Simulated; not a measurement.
## LiSc3 (built on the sites of a database entry of LiAl3), mode at q = (-0.5, -0.5, -0.5) of 127.3i cm⁻¹, pattern of space group no. 140: energy from the parent against largest atomic shift, fitted and tested on a withheld row

System: LiSc3 (built on the sites of a database entry of LiAl3), mode at q = (-0.5, -0.5, -0.5) of 127.3i cm⁻¹, pattern of space group no. 140, 2 Li and 6 Sc in the cell. Cell as run: a = 6.329, b = 6.329, c = 6.329 Å, angles 90.0, 60.0, 60.0°, 8 atoms. From the study “LiSc3 (built on the sites of a database entry of LiAl3): a soft mode frozen in”.

Method: DFT PBEsol, scalar-relativistic, plane waves, PAW. Settings shared by all rows: cutoff 420 eV, Methfessel-Paxton occupations, smearing width 0.2 eV. Each path keeps the symmetry of its pattern, so a lower phase may lie along a pattern not tried. The starting cell was built on a prototype and not taken from a measurement, so the phase need not exist.

Results; the value marked ? is withheld:

```tsv
largest atomic shift (Å)	energy from the parent (meV/atom)
0	0.00
0.04	-1.14
0.08	-4.48
0.14	-13.08
0.22	?
0.32	-54.36
0.45	-81.61
0.6	-82.23
```

What energy from the parent should the row at largest atomic shift = 0.22 Å hold? Fit a suitable law to the other rows.

**Law.** Measured from the parent, where it is zero, the energy is expanded in even powers of the amplitude, as for a mode whose two signs are alike. In symbols, E = c2 u² + c4 u⁴ + c6 u⁶, with energy from the parent in meV/atom.

**Fit.** Least squares on 6 rows gives c2 = -680.938, c4 = 1524.79 and c6 = -744.03.

```tsv
largest atomic shift (Å)	computed	fit	computed − fit
0.04	-1.14	-1.086	-0.054
0.08	-4.48	-4.296	-0.184
0.14	-13.08	-12.766	-0.314
0.32	-54.36	-54.538	0.178
0.45	-81.61	-81.542	-0.068
0.6	-82.23	-82.238	0.008
```

The quadratic term is negative, so the parent is unstable along this mode; the fit's minimum lies at u = 0.53 Å, 87.5 meV/atom down.

**Prediction.** At largest atomic shift = 0.22 Å the law predicts -29.470 meV/atom. The computed value is -29.56 meV/atom, 0.090 below the prediction (0.3 % of it). The row lies between fitted rows, so this is an interpolation. The miss is smaller than the rms residual of the fit, 0.169.

Measured cost of this study's runs, whether or not they are used above (PBEsol, LiSc3, cutoff 420 eV), all on 4 threads of Arm Neoverse V2, shared host:

| run | atoms | k-mesh | q-mesh | runs | wall time |
| --- | --- | --- | --- | --- | --- |
| SCF | 4 | 4×4×4 | – | 1 | 0.55 s |
| cell relaxation | 4 | 8×8×8 | – | 1 | 7.1 s |
| SCF | 4 | 8×8×8 | – | 1 | 1.1 s |
| cell relaxation | 4 | 10×10×10 | – | 1 | 2.8 s |
| cell relaxation | 4 | 12×12×12 | – | 1 | 7.5 s |
| DFPT phonons | 4 | 12×12×12 | – | 1 | 63 s |
| DFPT phonons | 4 | 12×12×12 | 4×4×4 | 1 | 28 min |
| SCF | 8 | 8×8×8 | – | 9 | 3 to 18 s each |

[Logs are printed without paths, hosts, clocks, repeated set-up lines and the standing remarks that a program may print on its own settings, such as how far it seeks lower states.]

[Hosts, paths, dates, database ids (printed as entryN), source tags and the programs' standing remarks are cut or masked in the printed files.]
